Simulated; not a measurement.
**PtSe2 on HfS2: bands of a van der Waals stack**

Wanted: the spectral function of PtSe2 on HfS2 in each sheet's zone.

Main program and level: unnamed code; DFT, PBEsol, plane-wave PAW, default files, scalar-relativistic, in the first sound run; inputs show where later runs differ.

Most raw output is cut from this account.

## (1) The structure

The cell holds 6 atoms: 2 Se, 1 Pt, 2 S and 1 Hf. Cell: a = 3.682 Å, b = 3.682 Å, c = 22.540 Å, α = 90.0°, β = 90.0°, γ = 120.0°. It derives from PtSe2 and HfS2. How the cell was made: stack; lower: HfS2; upper: PtSe2; cells lower: 1; cells upper: 1; strain percent: 1.13. Regions: upper, 3 atoms (2 Se and 1 Pt); lower, 3 atoms (2 S and 1 Hf). Vacuum lies along c.

## (2) Relaxing the atoms

The cut or typed positions aren't at rest, and spectra shift with geometry, so the relaxation comes first. A dipole correction cancels the field between unlike faces. A dispersion term is on, which sets the spacing of the sheets.

The input, input.yaml:

```yaml
crystal:
  lattice:
    - [3.68183209, 0.0, 0.0]
    - [-1.840916045, 3.1885601224, 0.0]
    - [0.0, 0.0, 22.5398062442]
  atoms:
    - { symbol: Se, position: [0.666666667, 0.333333334, 0.689438324] }
    - { symbol: Pt, position: [0.0, 0.0, 0.633293209] }
    - { symbol: Se, position: [0.333333333, 0.666666666, 0.577148095] }
    - { symbol: S, position: [0.333333333, 0.666666667, 0.437395341] }
    - { symbol: Hf, position: [0.0, 0.0, 0.373978508] }
    - { symbol: S, position: [0.666666667, 0.333333333, 0.310561676] }
kpoints:
  mp_grid: { grid: [12, 12, 1] }
scf:
  occupations: { method: fermi_dirac, width: 0.02 }
  n_extra_bands: 8
hamiltonian:
  xc: pbesol
  pseudopotentials: { kind: paw }
  dispersion: d3bj
output:
  forces: true
  write_potential: true
  volumetric_format: []
efield:
  axis: 3
  dipole_correction: true
relax:
  f_tol: 0.03
  max_steps: 45
```

Command:

```
> dft run input.yaml --threads 8 --pin off --max-ram 14336MiB --backend cpu --events-out ev --progress --plain --runs-dir out
```

Wall time 11 s (8 threads of Arm Neoverse V2, shared host); peak memory 1.1 GiB; 76 s of CPU time.

The steps of the relaxation:

```tsv
step	energy less that of the first step (eV)	largest force component (eV/Å)
1	0.0000	0.4612
2	-0.0055	0.5360
3	-0.0330	0.0274
4	-0.0330	0.0276
```

The run keeps the 6 symmetry operations that it works with, so distortions that break them were not tested.

The atoms that moved most (Å):

```tsv
atom	dx	dy	dz	length
Se1	0.000	0.000	0.103	0.103
S4	0.000	0.000	-0.103	0.103
Pt2	0.000	0.000	0.068	0.068
Hf5	0.000	0.000	-0.067	0.067
S6	0.000	0.000	-0.039	0.039
Se3	0.000	0.000	0.037	0.037
```

The relaxed structure:

```xyz
6
Lattice="3.6818 0.0000 0.0000 -1.8409 3.1886 0.0000 0.0000 0.0000 22.5398" Properties=species:S:1:pos:R:3
Se    1.8409    1.0629   15.6432
Pt    0.0000    0.0000   14.3422
Se    0.0000    2.1257   13.0463
S     0.0000    2.1257    9.7560
Hf    0.0000    0.0000    8.3619
S     1.8409    1.0629    6.9614
```

This step gave:

* free energy: -40607.4126 eV
* Fermi energy: 2.650 eV
* symmetry operations: 6
* gap on the k-mesh: 0.7945 eV
* ionisation potential, upper face: 5.595 eV
* upper vacuum level less the lowest empty level (Kohn–Sham affinity): 4.800 eV
* ionisation potential, lower face: 5.890 eV

The relaxation ends 5.5 meV an atom lower, with a largest force component of 0.028 eV/Å.

## (3) Effective bands

The two sheets share one cell, so nothing needs unfolding; each state is weighed by the sheet it lies on.

The input, input.yaml:

```yaml
crystal:
  lattice:
    - [3.68183209, 0.0, 0.0]
    - [-1.840916045, 3.1885601224, 0.0]
    - [0.0, 0.0, 22.5398062442]
  atoms:
    - { symbol: Se, position: [0.6666666667, 0.3333333333, 0.6940263231] }
    - { symbol: Pt, position: [0.0, 0.0, 0.6363075047] }
    - { symbol: Se, position: [0.3333333333, 0.6666666667, 0.5788114553] }
    - { symbol: S, position: [0.3333333333, 0.6666666667, 0.4328342935] }
    - { symbol: Hf, position: [0.0, 0.0, 0.3709857127] }
    - { symbol: S, position: [0.6666666667, 0.3333333333, 0.3088498637] }
kpoints:
  mp_grid: { grid: [12, 12, 1] }
scf:
  occupations: { method: fermi_dirac, width: 0.02 }
  n_extra_bands: 8
hamiltonian:
  xc: pbesol
  pseudopotentials: { kind: paw }
output:
  forces: true
  write_potential: true
  volumetric_format: []
  efg: { contact_densities: true }
  dos:
    projected: true
    de: 0.05
    e_range: [-30, 12]
    method: { smearing: { sigma: 0.12, scheme: gaussian } }
  eigenstates:
    kpoints:
      - [-0.33333333, -0.33333333, 0.0]
      - [-0.36666667, -0.31666667, 0.0]
      - [-0.4, -0.3, 0.0]
      - [-0.43333333, -0.28333333, 0.0]
      - [-0.46666667, -0.26666667, 0.0]
      - [0.5, -0.25, 0.0]
      # [... 40 more points ...]
      - [-0.36666667, -0.36666667, 0.0]
      - [-0.35, -0.35, 0.0]
    e_range: [-6.0, 4.0]
    unfold:
      supercell_matrix: [[1, 1, 0], [-1, 0, 0], [0, 0, 1]]
      layers: { axis: 3, edges: [0.01, 0.50727, 0.99] }
efield:
  axis: 3
  dipole_correction: true
```

The job ended after 12 s (8 threads; peak memory 1.3 GiB).

This step gave:

```
free energy                                                         : -40605.8211 eV
gap on the k-mesh                                                   : 0.7946 eV
zero of energy                                                      : valence-band maximum
share of occupied states in no projected shell                      : 0.0066 of the occupied states in the window
ionisation potential, upper face                                    : 5.566 eV
upper vacuum level less the lowest empty level (Kohn–Sham affinity) : 4.801 eV
ionisation potential, lower face                                    : 5.861 eV
gap on the path                                                     : 0.7655 eV
```

A(k,E), total over k along the path and E. Zero: valence-band maximum.

Ten even steps from '0' (0.18 eV⁻¹) to '9' (5.73 eV⁻¹), each cell a mean:
```
113321001454245544433334311111
113443323233333233211332343211
554445676521112410012100013555
432224555554444332220000003434
001111000012321234311000121000
000000000000000001122222200000
000000000000000000000000000000
000001233444444442100000000000
000122236666776665420000000000
112111442126763223532100000111
531124433454345443343321124445
123344213453334434455433443221
113442122333333411246787632211
655533334310001242113568664456
999765442000000023334578989999
333444321123332224557876776433
112333345888888865664333343321
666333467543334554333333345676
877789985210001246433333445678
443454212232222222542234333334
135443321111111112356532212441
553334555432223455544443455345
```
Columns: k along the path (Å⁻¹) from 0 to 2.69; rows upwards: E (eV) from -5.29 to 2.82.

A(k,E), top over k along the path and E. Zero: valence-band maximum.

Ten even steps from '0' (0.07 eV⁻¹) to '9' (3.99 eV⁻¹), each cell a mean:
```
000000000344244333233455410000
012321113331003111212443464200
342223442310001300023100024443
543234543100000132220000001345
011221000000000012100000000000
000000000000000000000000000000
000000000000000000000000000000
000001334555555543100000000000
000233248777777787420000000000
123211452112221124643100001111
642124421112221111354321135566
233334200123232100134422454322
011342000232223200013465421100
223531123310001232112568532222
666433331000000012334578987766
432111000124442111123532342334
111000013676567644443111132111
654322366310001242111111125556
345677641000000023223344555443
011233210000000002332245444310
124444431100000112455533221331
765445677643334577654333334466
```
Columns: k along the path (Å⁻¹) from 0 to 2.69; rows upwards: E (eV) from -5.29 to 2.82.

A(k,E), bottom over k along the path and E. Zero: valence-band maximum.

Ten even steps from '0' (0.06 eV⁻¹) to '9' (3.32 eV⁻¹), each cell a mean:
```
234431001341113434421000001222
122344421124443242100000000111
444455677421113420000000001344
111112335798777421100000013211
000000000124543334321100131000
000000000000000001234444310000
000000000000000000000011000000
000000011110001111000000000000
000000000012321101100000000000
000000100128983100111000000000
000012234575247653221111110000
001222225662125556544223211000
123321243422322412356776633211
874223424200000131011233465578
888765342000000023112223346888
123576532111111125778877788421
113555555567876554554445433411
355322334554445543444444444453
975557886311111356532111123579
654454212443334432341000001146
123310000011211000024100001431
000000000000000000001432344100
```
Columns: k along the path (Å⁻¹) from 0 to 2.69; rows upwards: E (eV) from -5.29 to 2.82.

Peaks of A(k,E) at the labelled points: for each region the eleven nearest the zero at most, each over 6 % of that point's highest, and the highest may be left out; weight and spread sum the levels within three half widths or 0.3 eV, so near peaks share levels. Peaks of the spectral function, the first 40 of 62 rows:

```tsv
point	weight on	E (eV)	A (1/eV)	weight near the peak	rms spread of levels (eV)
K	total	-5.25	4.42	2	0.011
K	total	-4.35	3.404	3	0.151
K	total	-4.05	5.537	5	0.241
K	total	-3.77	4.945	4	0.164
K	total	-2.35	6.38	5	0.18
K	total	-1.07	3.762	2	0.064
K	total	1.71	4.73	3	0.137
K	top	-5.25	4.259	1.993	0.011
K	top	-3.73	3.474	1.901	0.104
K	top	-2.73	3.001	2.04	0.123
K	top	-2.57	2.966	2.199	0.154
K	top	-1.07	3.486	1.903	0.064
K	top	1.69	4.054	1.932	0.021
K	bottom	-4.35	2.946	2.807	0.152
K	bottom	-4.07	4.356	3.094	0.182
K	bottom	-2.33	4.891	2.801	0.085
K	bottom	-1.01	0.305	0.097	0.017
K	bottom	1.99	2.236	1.068	0.071
Γ	total	-4.55	2.423	1	0
Γ	total	-3.37	5.394	4	0.137
Γ	total	-3.13	5.393	4	0.137
Γ	total	-1.77	2.534	1	0
Γ	total	-1.25	2.754	1	0
Γ	total	-0.65	5.338	3	0.124
Γ	total	-0.39	4.347	5	0.237
Γ	total	-0.13	5.219	3	0.126
Γ	total	1.39	4.432	2	0
Γ	total	2.31	2.481	1	0
Γ	top	-4.55	0.436	0.103	0
Γ	top	-3.11	4.303	2.001	0.005
Γ	top	-1.77	1.126	0.411	0
Γ	top	-1.25	2.047	0.86	0
Γ	top	-0.13	4.621	2.665	0.117
Γ	bottom	-4.55	1.986	0.897	0
Γ	bottom	-3.39	4.307	1.999	0.002
Γ	bottom	-1.77	1.408	0.589	0
Γ	bottom	-0.65	4.447	2.292	0.09
Γ	bottom	1.39	4.326	1.999	0
Γ	bottom	2.31	2.205	0.98	0
M	total	-4.27	3.402	2	0.095
```

The DOS has structure finer than the step of the table below, so its rows give means over 0.5 eV, whole bins alone (the curve runs from -16.2 to 4.74 eV). Peaks (eV: height): total -12.36: 51.7, -2.46: 10.8; Hf 4f -12.36: 48.8; S 3p -3.76: 3.19, -3.06: 3.70, -1.96: 3.03, -1.16: 2.81; Pt 5d -5.16: 3.77, -3.86: 2.60, -2.46: 5.50, 2.24: 1.25; Se 4p -5.16: 2.73, -1.26: 2.19, -0.26: 2.61, 2.24: 2.85.

* holds the states left over by the projection beside any projected weight of its own, shared among the starred shells. Table of DOS by E, zero at the valence-band maximum; means over each step; 7 of 12 lines; values in states/eV/cell:

```tsv
E (eV)	total	Hf 4f	S 3p	Pt 5d	Se 4p	S 3s	Se 4s
-15.0	0	0	0	0	0	0	1.4e-5
-14.5	0.210	0	1.4e-4	0.00118	0.00709	5.0e-4	0.133
-14.0	0.719	0	5.2e-4	0.00478	0.0305	0.00218	0.487
-13.5	1.13	0.00232	0.00482	0.0159	0.0424	0.149	0.675
-13.0	3.16	0.200	0.0193	0.154	0.0552	0.654	1.68
-12.5	30.5	24.3	0.0524	0.351	0.0401	1.66	3.67
-12.0	6.80	3.21	0.0301	0.00683	0.00779	2.84	0.0610
-11.5	1.49	0.283	0.00978	8.2e-4	0.00246	1.06	0.00833
-11.0	0	0	0	0	0	0	0
-10.5	0	0	0	0	0	0	0
-10.0	0	0	0	0	0	0	0
-9.5	0	0	0	0	0	0	0
-9.0	0	0	0	0	0	0	0
-8.5	0	0	0	0	0	0	0
-8.0	0	0	0	0	0	0	0
-7.5	0	0	0	0	0	0	0
-7.0	8.6e-4	0	0	2.2e-4	4.6e-4	0	1.5e-5
-6.5	0.546	0	0.00120	0.137	0.293	3.5e-5	0.0124
-6.0	1.37	0	0.00396	0.351	0.728	1.1e-4	0.0406
-5.5	3.88	7.3e-5	0.179	1.83	1.54	0.00601	0.0828
-5.0	5.91	5.5e-4	0.800	2.40	1.95	0.0343	0.122
-4.5	3.89	0.00102	1.13	0.952	0.969	0.0899	0.0744
-4.0	7.37	0.00113	2.52	1.94	1.63	0.112	0.130
-3.5	5.16	8.9e-4	1.76	1.80	0.727	0.0228	0.0702
-3.0	6.04	0.00236	3.18	1.03	0.331	0.0559	0.0220
-2.5	7.36	0.00227	2.14	3.20	1.02	0.0901	0.105
-2.0	4.70	0.00437	2.47	0.769	0.908	0.0432	0.0642
-1.5	4.63	0.00397	2.00	0.761	1.49	0.0245	0.0445
-1.0	4.12	0.00297	1.35	0.825	1.70	0.0179	0.0357
-0.5	3.10	5.4e-4	0.247	0.677	2.06	0.00732	0.0142
0.0	1.93	4.6e-4	0.211	0.193	1.45	0.00527	0.00358
0.5	0.0773	0	0.0145	9.8e-4	0.00378	0.00219	2.2e-4
1.0	1.39	1.7e-4	0.248	0.0460	0.0788	0.0270	0.00825
1.5	4.29	4.7e-4	0.328	0.686	1.39	0.0277	0.0670
2.0	4.09	4.9e-4	0.257	0.743	1.64	0.0132	0.0731
2.5	4.05	4.9e-4	0.330	0.752	1.82	0.0121	0.0444
3.0	3.46	7.1e-4	0.527	0.0897	0.249	0.00693	9.1e-4
3.5	2.65	3.2e-4	0.274	0.00359	0.0137	0.00486	4.5e-4
4.0	0.0658	0	0.0149	1.3e-4	5.2e-4	0.00448	5.3e-5
```

Sums over each group's atoms; a table of it gives point samples, which can step over narrow peaks. The DOS of the group by E, zero at the valence-band maximum; 7 of 9 lines; values in states/eV:

```tsv
E (eV)	lower: Hf 4f	lower: S 3p	upper: Pt 5d	upper: Se 4p	lower: S 3s	upper: Se 4s	lower: Hf 5d
-15	0	0	0	0	0	0	0
-14	0	5.3e-4	0.00483	0.0318	0.00223	0.504	1.5e-4
-13	0.0955	0.0192	0.145	0.0563	0.622	1.58	0.0172
-12	1.61	0.0270	0.00621	0.00771	2.79	0.0491	0.540
-11	0	0	0	0	0	0	0
-10	0	0	0	0	0	0	0
-9	0	0	0	0	0	0	0
-8	0	0	0	0	0	0	0
-7	0	0	4.6e-6	9.8e-6	0	0	0
-6	0	0.00389	0.361	0.764	1.1e-4	0.0423	7.3e-4
-5	5.6e-4	0.803	2.42	1.94	0.0351	0.127	0.276
-4	0.00115	2.59	2.02	1.73	0.113	0.134	0.820
-3	0.00251	3.37	0.893	0.320	0.0571	0.0227	1.36
-2	0.00458	2.62	0.672	0.886	0.0452	0.0615	0.282
-1	0.00278	1.26	0.785	1.60	0.0167	0.0335	0.0908
0	5.2e-4	0.238	0.175	1.47	0.00562	0.00309	0.0328
1	1.8e-4	0.274	0.0360	0.0579	0.0292	0.00747	0.934
2	4.7e-4	0.240	0.677	1.49	0.0112	0.0682	1.15
3	7.1e-4	0.528	0.0782	0.218	0.00616	8.4e-4	2.21
4	0	0.00303	1.8e-5	4.9e-5	8.9e-4	7.5e-6	0.00641
```

This run's widths, added to any smearing of the DOS itself: Gaussian 0.2 eV, Lorentzian 0.05 eV plus 0.08 an eV of depth. Intensity against binding energy, zero at the valence-band maximum; values in % of the maximum within 13 eV:

```tsv
binding energy (eV)	21.2 eV	100 eV	900 eV	1486.7 eV	5414.7 eV
-1	1.60	1.07	0.497	0.611	1.12
0	50.4	14.8	7.68	9.06	15.8
1	69.8	35.5	13.1	16.8	33.3
2	56.5	40.2	13.0	17.6	37.6
3	51.1	45.0	13.7	19.6	44.3
4	83.5	63.4	19.7	27.2	59.6
5	86.8	67.7	20.4	28.2	61.7
6	34.0	22.6	7.86	10.4	22.0
7	5.96	4.49	2.31	2.78	4.95
8	2.08	2.18	2.01	2.20	3.10
9	1.13	1.93	2.84	2.96	3.59
10	0.723	2.60	5.28	5.39	6.02
11	-	5.53	14.4	14.6	15.7
12	-	22.5	69.3	69.4	68.3
13	-	34.0	52.1	53.4	66.0
14	-	12.3	12.9	13.5	20.9
15	-	4.08	4.90	5.11	7.28
16	-	1.79	2.49	2.57	3.37
```

Maxima picked by a test of local sharpness, so broad peaks and shoulders can be missing; peaks within 0.45 eV of a curve's cut are left out. Valence peaks, by row:

```tsv
photon energy (eV)	binding energy (eV)	height (% of the maximum within 13 eV)	main shell	its share (%)
21.2	5.186	92.74	Se 4p	50.97
21.2	3.886	85.85	Se 4p	47.49
21.2	2.436	100	Pt 5d	62.99
21.2	1.236	82.94	Se 4p	69.92
21.2	0.3359	85.89	Se 4p	83.41
100	12.64	42.61	Se 4s	76.85
100	5.186	73.37	Pt 5d	86.27
100	3.836	67	Pt 5d	84.38
100	2.436	100	Pt 5d	91.32
100	1.236	41.38	Pt 5d	72.22
100	0.7359	34.21	Pt 5d	74.75
900	12.39	100	Hf 4f	90.03
900	5.186	21.76	Pt 5d	65.79
900	3.886	20.47	Pt 5d	62.1
900	2.436	27.04	Pt 5d	76.41
900	1.236	15.51	Se 4p	45.12
900	0.3359	13.57	Se 4p	63.76
1487	12.44	100	Hf 4f	86.25
1487	5.186	30.24	Pt 5d	72.94
1487	3.886	28.37	Pt 5d	69.03
1487	2.436	39.08	Pt 5d	81.46
1487	1.236	19.77	Pt 5d	52.7
1487	0.3359	16.57	Se 4p	55.46
5415	12.49	100	Hf 4f	52.76
5415	5.136	65.97	Pt 5d	77.99
5415	3.836	62.49	Pt 5d	73.81
5415	2.436	88.86	Pt 5d	83.85
5415	1.236	38.92	Pt 5d	62.64
5415	0.7359	31.75	Pt 5d	65.71
5415	0.3859	30.64	Pt 5d	54.76
```

From the valence-band maximum. Planar mean, electrostatic potential against z:

z (Å), planar mean, electrostatic potential (eV) and a bar from the least value:
```
        0        5.7 ##############################
        1        5.8 ##############################
        2        5.9 ##############################
        3        5.9 ##############################
        4        5.9 ##############################
        5        5.8 ##############################
        6        3.9 ###########################
        7       -5.5 ##########
        8       -9.0 ####
        9       -7.4 #######
       10       -4.2 ############
       11        4.8 ############################
       12        3.4 ##########################
       13       -3.2 ##############
       14      -11.3 
       15       -8.2 #####
       16       -2.2 ################
       17        4.7 ############################
       18        5.5 #############################
       19        5.6 #############################
       20        5.6 #############################
       21        5.6 #############################
       22        5.6 ##############################
```

Shapes are the site's partial DOS without matrix elements, which overweights lines from ligand s bands. Table of intensity by emission energy less the core level's binding energy, zero at the valence-band maximum; read off at these points; 7 of 12 lines; values in % of the unpolarised maximum:

```tsv
emission energy less the core level's binding energy (eV)	Se K-beta valence	Se K-beta valence, E along x	Se K-beta valence, E along y	Se K-beta valence, E along z	Se L3-N1	Pt L-beta5	S K-beta
-16.0	2.68	2.55	2.55	2.94	12.5	7.77	0.382
-15.0	3.45	3.21	3.21	3.93	25.5	9.46	0.491
-14.0	4.48	4.11	4.11	5.21	55.5	11.5	0.724
-13.0	5.41	5.02	5.02	6.19	96.4	13.8	1.24
-12.0	6.07	5.84	5.84	6.54	72.6	16.2	1.48
-11.0	7.09	7.13	7.13	7.01	29.7	19.1	1.21
-10.0	9.16	9.51	9.51	8.44	14.1	23.3	1.31
-9.0	13.0	13.9	13.9	11.4	8.26	30.0	1.74
-8.0	20.7	22.4	22.4	17.2	5.77	40.2	2.59
-7.0	36.5	40.2	40.2	29.1	5.22	54.8	4.51
-6.0	63.2	68.9	68.9	51.6	7.10	72.6	10.9
-5.0	84.9	89.0	89.0	76.8	9.71	89.0	35.8
-4.7	87.3	90.1	90.1	81.7	9.92	92.7	46.9
-4.0	87.1	87.8	87.8	85.6	9.82	98.6	76.9
-3.0	83.5	83.8	83.8	82.8	7.64	98.9	99.2
-2.0	92.0	87.2	87.2	102	7.21	89.8	91.6
-1.0	99.8	88.3	88.3	123	4.60	74.1	56.4
0.0	78.5	68.5	68.5	98.4	2.22	56.5	16.3
1.0	40.9	36.0	36.0	50.8	1.24	41.2	5.10
```

Sums over each group's atoms; left-over states aren't shared out by site. Site centres, by row:

```tsv
group	element	shell	occupied states	centre of occupied part (eV)	centre up to the window's top (eV)
upper	Se	4s	3.765	-11.88	-11.49
upper	Se	4p	8.492	-2.986	-1.746
upper	Pt	6s	0.7784	-7.668	-5.826
upper	Pt	5d	8.703	-3.737	-3.049
lower	S	3s	3.436	-11.52	-11.04
lower	S	3p	9.059	-2.88	-2.158
lower	Hf	6s	0.5964	-8.477	-6.033
lower	Hf	5d	2.685	-4.704	0.1928
lower	Hf	4f	14	-12.38	-12.38
```

The spectra weight each projected shell by its atomic cross section (Dirac–Hartree–Slater) and angular factor, for linear light with the analyser at 30° from the polarisation. Broadening, on top of any smearing of the DOS itself: a Gaussian of 0.2 eV and a Lorentzian of 0.05 eV plus 0.08 times the binding energy (full widths), Fermi edge at 77 K. Each atom is damped by exp[−depth/(λ cos θ)], θ = 75° from the normal, λ from the universal curve. Curves are cut 10 eV under the photon energy, above any shell that the free atom's threshold puts out of reach, or at the lower edge of the window: 10.8 eV at 21.2 eV, 16.2 eV at 100 eV, 16.2 eV at 900 eV, 16.2 eV at 1486.7 eV and 16.2 eV at 5414.7 eV. A star in tables and legends marks shells that hold the states left over by the projection (0.7 % of the filled ones), a stand-in for orbitals that the files don't project on. Dipole terms alone, which is rough above 3 keV; no background, satellites or final-state effects.

Share of each shell in the spectrum's area (%), by photon energy:

```tsv
shell	21.2 eV	100 eV	900 eV	1486.7 eV	5414.7 eV
Se 4s	0.0	19.3	7.1	7.9	17.5
Se 4p	54.8	9.8	11.0	10.3	9.5
Pt 5d	40.0	66.8	22.0	29.7	44.3
S 3s	0.0	0.4	1.7	2.2	4.8
S 3p	3.3	1.1	1.4	1.1	0.6
Hf 5d	1.8	0.1	0.8	1.4	2.8
Hf 4f	0.0	2.2	55.6	46.9	18.6
```

Regions along c: top from 11.4 to 22.3 Å, bottom from 0.2 to 11.4 Å.

States with weight above 0.08 nearest the zero at K of the zone, within the window kept, -5.6 to 2.8 eV (levels that the program groups as degenerate share a row):

```tsv
E (eV)	weight, total	weight, top	weight, bottom
-2.76	1.00	1.00	0.00
-2.55	1.00	0.84	0.16
-2.44	1.00	0.20	0.80
-2.31	1.00	0.00	1.00
-2.26	1.00	0.16	0.84
-1.12	1.00	1.00	0.00
-0.99	1.00	0.90	0.10
1.68	1.00	0.97	0.03
1.72	1.00	0.95	0.05
1.99	1.00	0.00	1.00
```

States with weight above 0.08 nearest the zero at Γ of the zone, within the window kept, -5.6 to 2.8 eV (levels that the program groups as degenerate share a row):

```tsv
E (eV)	weight, total	weight, top	weight, bottom
-4.54	1.00	0.10	0.90
-3.39	2.00	0.00	2.00
-3.11	2.00	2.00	0.00
-1.77	1.00	0.41	0.59
-1.24	1.00	0.86	0.14
-0.65	2.00	0.02	1.98
-0.39	1.00	0.69	0.31
-0.12	2.00	1.98	0.02
1.39	2.00	0.00	2.00
2.32	1.00	0.02	0.98
```

States with weight above 0.08 nearest the zero at M of the zone, within the window kept, -5.6 to 2.8 eV (levels that the program groups as degenerate share a row):

```tsv
E (eV)	weight, total	weight, top	weight, bottom
-2.52	1.00	1.00	0.00
-2.49	1.00	0.86	0.14
-2.19	1.00	0.73	0.27
-2.04	1.00	0.98	0.02
-1.96	1.00	0.61	0.39
-1.74	1.00	0.02	0.98
-1.31	1.00	0.60	0.40
0.80	1.00	0.03	0.97
2.44	1.00	0.96	0.04
2.70	1.00	0.99	0.01
```

The largest force component on a free atom is 0.086 eV/Å. The relaxation held a dispersion term that this run leaves out, so the two needn't agree; the term doesn't enter the levels.

(Continued in part 2 of 2.)

[Logs are printed without paths, hosts, clocks, repeated set-up lines and the standing remarks that a program may print on its own settings, such as how far it seeks lower states.]

[Hosts, paths, dates, database ids (printed as entryN), source tags and the programs' standing remarks are cut or masked in the printed files.]

[Maps of the electrostatic potential energy from the program leave out the sawtooth potential of an applied field or a dipole correction, so their vacuum need not be flat; work functions include it.]
